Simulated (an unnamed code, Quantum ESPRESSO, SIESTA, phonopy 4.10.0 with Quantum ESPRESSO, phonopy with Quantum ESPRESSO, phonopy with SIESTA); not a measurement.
## InH3 (Pm-3m): converging finite-displacement phonons

Wanted: convergence of finite-displacement phonons of InH3 (Pm-3m).

Calculated with Quantum ESPRESSO 7.5; DFT LDA, plane waves, GBRV ultrasoft pseudopotentials (first level).

The structure was built from a prototype and need not be the compound's stable phase.

## (1) The structure

Symmetry: Pm-3m, No. 221, cubic system. Conventional cell: a = 4.268 Å, b = 4.268 Å, c = 4.268 Å, α = 90.00°, β = 90.00°, γ = 90.00°. In has 6 H at 2.13 Å nearest. H has 2 In at 2.13 Å nearest. Farther neighbours are not listed.

As a file:

```cif
data_structure
_symmetry_space_group_name_H-M 'Pm-3m'
_symmetry_Int_Tables_number 221
_cell_length_a 4.2680
_cell_length_b 4.2680
_cell_length_c 4.2680
_cell_angle_alpha 90.000
_cell_angle_beta 90.000
_cell_angle_gamma 90.000
_cell_volume 77.75
loop_
_atom_site_label
_atom_site_type_symbol
_atom_site_symmetry_multiplicity
_atom_site_Wyckoff_symbol
_atom_site_fract_x
_atom_site_fract_y
_atom_site_fract_z
_atom_site_occupancy
In1 In 1 a 0.00000 0.00000 0.00000 1
H1 H 3 d 0.50000 0.00000 0.00000 1
```

## (2) A probe with smearing

A cheap run with smearing and empty bands tells whether the crystal has a gap, which sets the smearing width and the k meshes later on.

This step: DFT LDA, scalar-relativistic, plane waves, PAW; PAW set soft_1 (unnamed code).

Contents of input.yaml:

```yaml
crystal:
  lattice:
    - [4.268, 0.0, 0.0]
    - [0.0, 4.268, 0.0]
    - [0.0, 0.0, 4.268]
  atoms:
    - { symbol: In, position: [0.0, 0.0, 0.0] }
    - { symbol: H, position: [0.5, 0.0, 0.0] }
    - { symbol: H, position: [0.0, 0.5, 0.0] }
    - { symbol: H, position: [0.0, 0.0, 0.5] }
kpoints:
  mp_grid: { grid: [4, 4, 4] }
hamiltonian:
  xc: lda
  pseudopotentials: { kind: paw, paw: { folder: soft_1 }, xc_functional: pbe }
scf:
  occupations: { method: gaussian, width: 0.1 }
output:
  forces: true
  stress: true
  eigenvalues: true
```

Started as:

```console
$ dft run input.yaml --threads 4 --pin off --max-ram 9216MiB --backend cpu --events-out ev --progress --plain --runs-dir out
```

Numbers of over 12 decimals in the logs are rounded to 6 here.

Log:

```text
Engine: dft, aarch64-unknown-linux-gnu
Pseudopotentials: kind: paw
Pseudopotential: In, paw, valence charge 13, recommended cutoff 420 eV (normal), soft_1/In.paw
Pseudopotential: H, paw, valence charge 1, recommended cutoff 420 eV (normal), soft_1/H.paw
Functional definition: SPW92
  exchange = slater_x
  correlation = pw_c
Crystal: 4 atoms, lattice volume = 77.745 Å³
Basis set: ecut = 420 eV, 1503 PW (Γ)
Bands: 12, of which v1, the nominal top of the filled ones, is band 8 counted from 1 (7 counted from 0)
Symmetry: 48 space group operations
Space group: Pm-3m (ITA 221), of the structure as read, at distance tolerance 4.3e-5 Å
k-points: 10 of 64
Non-local potential: In, projectors of the file, l = 0: 2, l = 1: 2, l = 2: 2, l = 3: 1
Non-local potential: H, projectors of the file, l = 0: 2, l = 1: 1
PAW form: soft (Blöchl's): semilocal exchange-correlation on the pseudo side does not see the compensation charge
[...]
E_smearing   = -0.008023  (= −TS)
  E_closure    = 0.000000  (closes the sum)
  Σ components = -5501.899602   (vs F -5501.899602, Δ=0.00e0)
--- Forces (eV/Å), atoms counted from 1 ---
  atom   1  In    -0.00000000    -0.00000000    -0.00000000
  atom   2  H      0.00000000    -0.00000000    -0.00000000
  atom   3  H      0.00000000    -0.00000000     0.00000000
  atom   4  H      0.00000000    -0.00000000    -0.00000000
  max |Σ_I F_I| component: 5.31e-31 eV/Å
--- Stress (GPa, compression-positive) ---
       -8.616877       0.000000       0.000000
        0.000000      -8.616877       0.000000
        0.000000       0.000000      -8.616877
  P = ⅓ Tr σ = -8.6169 GPa (-86.169 kbar)
--- Band table (eV; the first three rows and the last of 10) ---
  k-point 0: bands = [... 4 lower, -13.5855, -6.8001, 0.1905, 0.1905, 3.5935, 3.5935, 3.5935, 5.9731]
  k-point 1: bands = [... 4 lower, -13.5852, -6.4233, -1.5983, 0.2628, 3.8957, 3.8957, 4.1597, 7.6781]
  k-point 2: bands = [... 4 lower, -13.5848, -5.8197, -3.1074, 0.3385, 4.2712, 4.2712, 5.0269, 6.0789]
  k-point 9: bands = [... 4 lower, -13.6074, -2.6413, -2.5571, -2.5571, -2.5571, 5.6965, 5.6965, 5.6965]
[key lines of the parts left out:]
SCF converged after 7 iterations
Free energy (F): -5501.899602 eV
Fermi energy:    0.242078 eV
```

Run time: 0.39 s. Hardware: 4 threads of Arm Neoverse V1, shared host; peak memory 0.28 GiB; 0.94 s of CPU time.

Worked out from the results:

| Item | Value |
| --- | --- |
| pressure | -8.617 GPa |
| volume per atom | 19.44 Å³ |
| gap on the k-mesh | 0 eV |

No gap opens on this mesh, so smearing is kept; the start stands at -8.6 GPa.

## (3) Relaxing the cell, Quantum ESPRESSO LDA

A level has its own equilibrium cell, which is sought here; levels that aren't relaxed below take the first one's cell. Plane waves with GBRV ultrasoft potentials: the basis doesn't move with the atoms and converges with the cutoff.

This step: DFT LDA, plane waves, GBRV ultrasoft pseudopotentials (Quantum ESPRESSO 7.5).

Contents of relax.py:

```python
import os
import numpy as np
from ase.io import read, write
from ase.calculators.espresso import Espresso, EspressoProfile
from ase.constraints import FixSymmetry
from ase.optimize import BFGS
from ase.filters import FrechetCellFilter

def calculator(label):
    return Espresso(profile=EspressoProfile(command='mpirun -n 4 pw.x -nk 4', pseudo_dir=os.path.abspath('pseudo')), directory=label,
                    pseudopotentials={'In': 'In.upf', 'H': 'H.upf'}, kpts=(10, 10, 10),
                    input_data=dict(ecutwfc=54.0, ecutrho=324.0, occupations='smearing', smearing='fd', degauss=0.00735, conv_thr=1e-10,
                                    mixing_beta=0.7, electron_maxstep=200, tprnfor=True, tstress=True, disk_io='none'))

atoms = read('POSCAR')
atoms.set_constraint(FixSymmetry(atoms, symprec=1e-3))
atoms.calc = calculator('relax')
opt = BFGS(FrechetCellFilter(atoms), trajectory='relax.traj')
if not opt.run(fmax=0.002, steps=80):
    raise RuntimeError('relaxation not converged')
print('cell', atoms.cell.cellpar().round(4), 'volume per atom', round(atoms.get_volume() / len(atoms), 4))
```

Contents of POSCAR:

```
In H 
 1.0000000000000000
     4.2679999999999998    0.0000000000000000    0.0000000000000000
     0.0000000000000000    4.2679999999999998    0.0000000000000000
     0.0000000000000000    0.0000000000000000    4.2679999999999998
 In  H  
   1   3
Direct
  0.0000000000000000  0.0000000000000000  0.0000000000000000
  0.5000000000000000  0.0000000000000000  0.0000000000000000
  0.0000000000000000  0.5000000000000000  0.0000000000000000
  0.0000000000000000  0.0000000000000000  0.5000000000000000
```

Started as:

```console
$ python relax.py
```

Log:

```text
[clock times left out]
Step          Energy          fmax
BFGS:    0    -1855.860671        1.052621
BFGS:    1    -1855.907535        1.031041
BFGS:    2    -1856.425188        0.677867
BFGS:    3    -1856.689765        0.182355
BFGS:    4    -1856.705142        0.041699
BFGS:    5    -1856.706103        0.001762
cell [ 3.7902  3.7902  3.7902 90.     90.     90.    ] volume per atom 13.6118
```

The steps of the relaxation:

| step | energy less that of the first step (eV) | volume (Å³) |
| --- | --- | --- |
| 1 | 0.0000 | 77.75 |
| 2 | -0.0469 | 76.87 |
| 3 | -0.5645 | 66.17 |
| 4 | -0.8291 | 56.95 |
| 5 | -0.8445 | 53.89 |
| 6 | -0.8454 | 54.45 |

| conventional cell, symmetrised | before | after | change |
| --- | --- | --- | --- |
| a (Å) | 4.268 | 3.790 | -11.2 % |
| b (Å) | 4.268 | 3.790 | -11.2 % |
| c (Å) | 4.268 | 3.790 | -11.2 % |
| volume (Å³/atom) | 19.44 | 13.61 | -30.0 % |

Final coordinates:

```
CELL_PARAMETERS angstrom
3.79017 0.00000 0.00000
0.00000 3.79017 0.00000
0.00000 0.00000 3.79017
ATOMIC_POSITIONS crystal
In 0.00000 0.00000 0.00000
H 0.50000 0.00000 0.00000
H 0.00000 0.50000 0.00000
H 0.00000 0.00000 0.50000
```

Worked out from the results:

```
volume per atom : 13.61 Å³
```

The cutoff is raised for this step, since the stress converges more slowly than the forces and a low one would shrink the cell.

## (4) Displaced cells, Quantum ESPRESSO LDA (own cell)

At the zone centre all cells move alike, so single atoms of the unit cell are moved, by 0.02 Å along the few directions that symmetry leaves unlike. A plane-wave run of another program serves as the yardstick of the series.

Contents of forces.py:

```python
import os
import numpy as np
from ase.io import read, write
from ase.calculators.espresso import Espresso, EspressoProfile
from glob import glob

def calculator(label):
    return Espresso(profile=EspressoProfile(command='mpirun -n 4 pw.x -nk 4', pseudo_dir=os.path.abspath('pseudo')), directory=label,
                    pseudopotentials={'In': 'In.upf', 'H': 'H.upf'}, kpts=(10, 10, 10),
                    input_data=dict(ecutwfc=40.0, ecutrho=240.0, occupations='smearing', smearing='fd', degauss=0.00735, conv_thr=1e-10,
                                    mixing_beta=0.7, electron_maxstep=200, tprnfor=True, tstress=False, disk_io='none'))

forces = []
for name in sorted(glob('POSCAR-*')):
    atoms = read(name, format='vasp')
    atoms.calc = calculator(name.replace('POSCAR', 'disp'))
    forces.append(atoms.get_forces())
    print(name, 'energy', round(atoms.get_potential_energy(), 6), 'eV  largest force', round(float(abs(forces[-1]).max()), 5), 'eV/A', flush=True)
np.save('forces.npy', np.array(forces))
```

Contents of POSCAR:

```
In H 
 1.0000000000000000
     3.7901661999999980    0.0000000000000000    0.0000000000000000
     0.0000000000000000    3.7901661999999980    0.0000000000000000
     0.0000000000000000    0.0000000000000000    3.7901661999999980
 In  H  
   1   3
Direct
  0.0000000000000000  0.0000000000000000  0.0000000000000000
  0.5000000000000000  0.0000000000000000  0.0000000000000000
  0.0000000000000000  0.5000000000000000  0.0000000000000000
  0.0000000000000000  0.0000000000000000  0.5000000000000000
```

Contents of displace.py:

```python
import phonopy
from phonopy.interface.calculator import read_crystal_structure, write_supercells_with_displacements

cell, info = read_crystal_structure('POSCAR', interface_mode='vasp')
ph = phonopy.Phonopy(cell, supercell_matrix=[1, 1, 1], primitive_matrix='P')
ph.generate_displacements(distance=0.02)
write_supercells_with_displacements('vasp', ph.supercell, ph.supercells_with_displacements)
ph.save('phonopy_disp.yaml')
print(len(ph.supercells_with_displacements), 'displaced supercells of', len(ph.supercell), 'atoms')
```

Started as:

```console
$ python displace.py
$ python forces.py
```

Log:

```text
POSCAR-001 energy -1856.65328 eV  largest force 0.11801 eV/A
POSCAR-002 energy -1856.653322 eV  largest force 0.12093 eV/A
```

The largest force component is 0.12 eV/Å. The forces are taken at 40 Ry, well under the cutoff of the relaxation, so they carry a larger basis error.

## (5) From forces to phonons, Quantum ESPRESSO LDA (own cell)

Forces over shifts give the constants, symmetry fills in the rest, and the drift of the forces is removed so that the acoustic modes vanish at Γ.

Contents of phonons.py:

```python
import numpy as np
import phonopy

ph = phonopy.load('phonopy_disp.yaml', produce_fc=False, is_nac=False)
f = np.load('forces.npy')
ph.forces = f - f.mean(axis=1, keepdims=True)
ph.produce_force_constants()
ph.symmetrize_force_constants()
ph.run_qpoints([[0, 0, 0]])
print('THz', np.round(ph.qpoints.frequencies[0], 3))
ph.set_irreps([0, 0, 0], degeneracy_tolerance=0.05)
ph.show_irreps()
```

Started as:

```console
$ python phonons.py
```

Log:

```text
THz [-0.    -0.    -0.    10.482 10.482 10.482 12.701 12.701 12.701 46.773
 46.773 46.773]

-------------------------------
  Irreducible representations
-------------------------------
q-point: [0. 0. 0.]
Point group: m-3m
Point group at q-point: m-3m

Original rotation matrices:

     1         2         3         4         5         6
 --------  --------  --------  --------  --------  --------
  1  0  0  -1  0  0   0 -1  0   0  1  0  -1  0  0   1  0  0
  0  1  0   0 -1  0   1  0  0  -1  0  0   0 -1  0   0  1  0
  0  0  1   0  0 -1   0  0  1   0  0 -1   0  0  1   0  0 -1

     7         8         9        10        11        12
 --------  --------  --------  --------  --------  --------
  0  1  0   0 -1  0   1  0  0  -1  0  0   0 -1  0   0  1  0
 -1  0  0   1  0  0   0 -1  0   0  1  0  -1  0  0   1  0  0
  0  0  1   0  0 -1   0  0 -1   0  0  1   0  0 -1   0  0  1

    13        14        15        16        17        18
 --------  --------  --------  --------  --------  --------
 -1  0  0   1  0  0   0  1  0   0 -1  0   0  0  1   0  0 -1
  0  1  0   0 -1  0   1  0  0  -1  0  0   1  0  0  -1  0  0
  0  0 -1   0  0  1   0  0 -1   0  0  1   0  1  0   0 -1  0

    19        20        21        22        23        24
 --------  --------  --------  --------  --------  --------
  0  0  1   0  0 -1   0  0  1   0  0 -1   0  0  1   0  0 -1
  0 -1  0   0  1  0  -1  0  0   1  0  0   0  1  0   0 -1  0
  1  0  0  -1  0  0   0 -1  0   0  1  0  -1  0  0   1  0  0

    25        26        27        28        29        30
 --------  --------  --------  --------  --------  --------
  0  0 -1   0  0  1   0  0 -1   0  0  1   0  0 -1   0  0  1
  1  0  0  -1  0  0   0 -1  0   0  1  0  -1  0  0   1  0  0
  0 -1  0   0  1  0  -1  0  0   1  0  0   0  1  0   0 -1  0

    31        32        33        34        35        36
 --------  --------  --------  --------  --------  --------
  0  0 -1   0  0  1   0  1  0   0 -1  0   1  0  0  -1  0  0
[...]
37        38        39        40        41        42
 --------  --------  --------  --------  --------  --------
[...]
43        44        45        46        47        48
 --------  --------  --------  --------  --------  --------
[...]
Transformation matrix:

 1.000  0.000  0.000
 0.000  1.000  0.000
 0.000  0.000  1.000

Rotation matrices after transformation matrix:

     E         i        C4        S4       C4^2       sgh
 --------  --------  --------  --------  --------  --------
[...]
C4        S4       C4^2       sgh       C2        sgd
 --------  --------  --------  --------  --------  --------
[...]
C4^2       sgh       C2        sgd       C3        S6
 --------  --------  --------  --------  --------  --------
[...]
C2        sgd       C3        S6        C4        S4
 --------  --------  --------  --------  --------  --------
[...]
C3        S6        C2        sgd       C3        S6
 --------  --------  --------  --------  --------  --------
[...]
C4        S4        C3        S6        C4        S4
 --------  --------  --------  --------  --------  --------
[...]
0  1  0   0 -1  0   0  0  1   0  0 -1   0  0  1   0  0 -1
  1  0  0  -1  0  0   1  0  0  -1  0  0   0 -1  0   0  1  0

    C3        S6        C2        sgd       C3        S6
 --------  --------  --------  --------  --------  --------
  0 -1  0   0  1  0  -1  0  0   1  0  0   0 -1  0   0  1  0
  0  0  1   0  0 -1   0  0  1   0  0 -1   0  0 -1   0  0  1
 -1  0  0   1  0  0   0  1  0   0 -1  0   1  0  0  -1  0  0

    C2        sgd       C3        S6        C4        S4
 --------  --------  --------  --------  --------  --------
 -1  0  0   1  0  0   0  1  0   0 -1  0   1  0  0  -1  0  0
  0  0 -1   0  0  1   0  0 -1   0  0  1   0  0 -1   0  0  1
  0 -1  0   0  1  0  -1  0  0   1  0  0   0  1  0   0 -1  0

Character table:

  1 (  -0.000): T1u
    ( 3,   0.0) ( 3, 180.0) ( 1,   0.0) ( 1, 180.0) ( 1, 180.0) ( 1,   0.0)
    ( 1,   0.0) ( 1, 180.0) ( 1, 180.0) ( 1,   0.0) ( 1, 180.0) ( 1,   0.0)
    ( 1, 180.0) ( 1,   0.0) ( 1, 180.0) ( 1,   0.0) ( 0,   0.0) ( 0,   0.0)
    ( 1, 180.0) ( 1,   0.0) ( 0,   0.0) ( 0,   0.0) ( 1,   0.0) ( 1, 180.0)
    ( 0,   0.0) ( 0,   0.0) ( 1, 180.0) ( 1,   0.0) ( 0,   0.0) ( 0,   0.0)
    ( 1,   0.0) ( 1, 180.0) ( 0,   0.0) ( 0,   0.0) ( 1,   0.0) ( 1, 180.0)
    ( 0,   0.0) ( 0,   0.0) ( 1, 180.0) ( 1,   0.0) ( 0,   0.0) ( 0,   0.0)
    ( 1, 180.0) ( 1,   0.0) ( 0,   0.0) ( 0,   0.0) ( 1,   0.0) ( 1, 180.0)

  4 (  10.482): T1u
    ( 3,   0.0) ( 3, 180.0) ( 1,   0.0) ( 1, 180.0) ( 1, 180.0) ( 1,   0.0)
    ( 1,   0.0) ( 1, 180.0) ( 1, 180.0) ( 1,   0.0) ( 1, 180.0) ( 1,   0.0)
    ( 1, 180.0) ( 1,   0.0) ( 1, 180.0) ( 1,   0.0) ( 0,   0.0) ( 0,   0.0)
    ( 1, 180.0) ( 1,   0.0) ( 0,   0.0) ( 0,   0.0) ( 1,   0.0) ( 1, 180.0)
    ( 0,   0.0) ( 0,   0.0) ( 1, 180.0) ( 1,   0.0) ( 0,   0.0) ( 0,   0.0)
    ( 1,   0.0) ( 1, 180.0) ( 0,   0.0) ( 0,   0.0) ( 1,   0.0) ( 1, 180.0)
    ( 0,   0.0) ( 0,   0.0) ( 1, 180.0) ( 1,   0.0) ( 0,   0.0) ( 0,   0.0)
    ( 1, 180.0) ( 1,   0.0) ( 0,   0.0) ( 0,   0.0) ( 1,   0.0) ( 1, 180.0)

  7 (  12.701): T2u
[...]
10 (  46.773): T1u
    ( 3,   0.0) ( 3, 180.0) ( 1,   0.0) ( 1, 180.0) ( 1, 180.0) ( 1,   0.0)
    ( 1,   0.0) ( 1, 180.0) ( 1, 180.0) ( 1,   0.0) ( 1, 180.0) ( 1,   0.0)
    ( 1, 180.0) ( 1,   0.0) ( 1, 180.0) ( 1,   0.0) ( 0,   0.0) ( 0,   0.0)
    ( 1, 180.0) ( 1,   0.0) ( 0,   0.0) ( 0,   0.0) ( 1,   0.0) ( 1, 180.0)
    ( 0,   0.0) ( 0,   0.0) ( 1, 180.0) ( 1,   0.0) ( 0,   0.0) ( 0,   0.0)
    ( 1,   0.0) ( 1, 180.0) ( 0,   0.0) ( 0,   0.0) ( 1,   0.0) ( 1, 180.0)
    ( 0,   0.0) ( 0,   0.0) ( 1, 180.0) ( 1,   0.0) ( 0,   0.0) ( 0,   0.0)
    ( 1, 180.0) ( 1,   0.0) ( 0,   0.0) ( 0,   0.0) ( 1,   0.0) ( 1, 180.0)
```

Worked out from the results:

```yaml
highest_optical_zone_centre_mode_no_lo_to_term: 1560 cm⁻¹
lowest_optical_zone_centre_mode: 349.6 cm⁻¹
```

No LO-TO term; unit eigenvectors of the mass-weighted matrix. Modes at Γ, with each element's share of the kinetic energy:

| mode | frequency (cm⁻¹) | symmetry | In % | H % |
| --- | --- | --- | --- | --- |
| 1 | 0.0 | T1u | 97 | 3 |
| 2 | 0.0 | T1u | 97 | 3 |
| 3 | 0.0 | T1u | 97 | 3 |
| 4 | 349.6 | T1u | 2 | 98 |
| 5 | 349.6 | T1u | 2 | 98 |
| 6 | 349.6 | T1u | 2 | 98 |
| 7 | 423.7 | T2u | 0 | 100 |
| 8 | 423.7 | T2u | 0 | 100 |
| 9 | 423.7 | T2u | 0 | 100 |
| 10 | 1560.2 | T1u | 0 | 100 |
| 11 | 1560.2 | T1u | 0 | 100 |
| 12 | 1560.2 | T1u | 0 | 100 |

Displacements in mode 4 (349.6 cm⁻¹), the largest set to 1:
```
In1  0.00 -0.01 -0.02
H2   0.01  0.39  1.00
H3   0.04  0.12  1.00
H4   0.04  0.39  0.31
```

Displacements in mode 10 (1560.2 cm⁻¹), the largest set to 1:
```
In1  0.00  0.00 -0.01
H2   0.00  0.02 -0.16
H3   0.00 -0.12 -0.16
H4   0.00  0.02  1.00
```

The lowest optical mode at Γ lies at 350 cm⁻¹.

## (6) Forces on displaced atoms, cutoff 600 Ry

The cutoff sets the plane-wave basis or, with atomic orbitals, the real-space grid on which the energy ripples as atoms move; second derivatives magnify both errors, so it is scanned. Strictly confined atomic orbitals (DZP) keep the basis small; forces then carry an error of the basis and a ripple from the real-space grid.

This step: DFT LDA, numerical atomic orbitals (DZP), PseudoDojo norm-conserving pseudopotentials converted to PSML (SIESTA 5.4.2).

Contents of forces.py:

```python
import os
import numpy as np
from ase.io import read, write
from ase.units import Rydberg
from ase.calculators.siesta import Siesta
from ase.calculators.siesta.parameters import Species
from glob import glob

def calculator(label):
    return Siesta(label='siesta', directory=label, command='mpirun -n 4 siesta < PREFIX.fdf > PREFIX.out', xc='PW92', basis_set='DZP',
                  energy_shift=0.005 * Rydberg, mesh_cutoff=600 * Rydberg, spin='non-polarized', pseudo_path=os.path.abspath('pseudo'), symlink_pseudos=True,
                  species=[Species(symbol=e, basis_set='DZP', pseudopotential=e + '.psml') for e in ['In', 'H']],
                  fdf_arguments={'kgrid.MonkhorstPack': ['12 0 0 0.0', '0 12 0 0.0', '0 0 12 0.0'], 'SCF.DM.Tolerance': 1e-6, 'MaxSCFIterations': 200, 'SCF.MustConverge': True,
                                 'ElectronicTemperature': '0.1 eV', 'SCF.Mixer.Weight': 0.2, 'SCF.Mixer.History': 8, 'Diag.ParallelOverK': True})

forces = []
for name in sorted(glob('POSCAR-*')):
    atoms = read(name, format='vasp')
    atoms.calc = calculator(name.replace('POSCAR', 'disp'))
    forces.append(atoms.get_forces())
    print(name, 'energy', round(atoms.get_potential_energy(), 6), 'eV  largest force', round(float(abs(forces[-1]).max()), 5), 'eV/A', flush=True)
np.save('forces.npy', np.array(forces))
```

POSCAR is that of step 4.

displace.py is that of step 4.

Started as:

```console
$ python displace.py
$ python forces.py
```

Log:

```text
POSCAR-001 energy -1847.732538 eV  largest force 0.11445 eV/A
POSCAR-002 energy -1847.732553 eV  largest force 0.12022 eV/A
```

The largest force components lie between 0.11 and 0.12 eV/Å.

[end of part 1 of 3]

[Host names and launcher messages were left out of these logs when they were recorded.]

[Logs are printed without paths, hosts, clocks, repeated set-up lines and the standing remarks that a program may print on its own settings, such as how far it seeks lower states.]

[Hosts, paths, dates, database ids (printed as entryN), source tags and the programs' standing remarks are cut or masked in the printed files.]
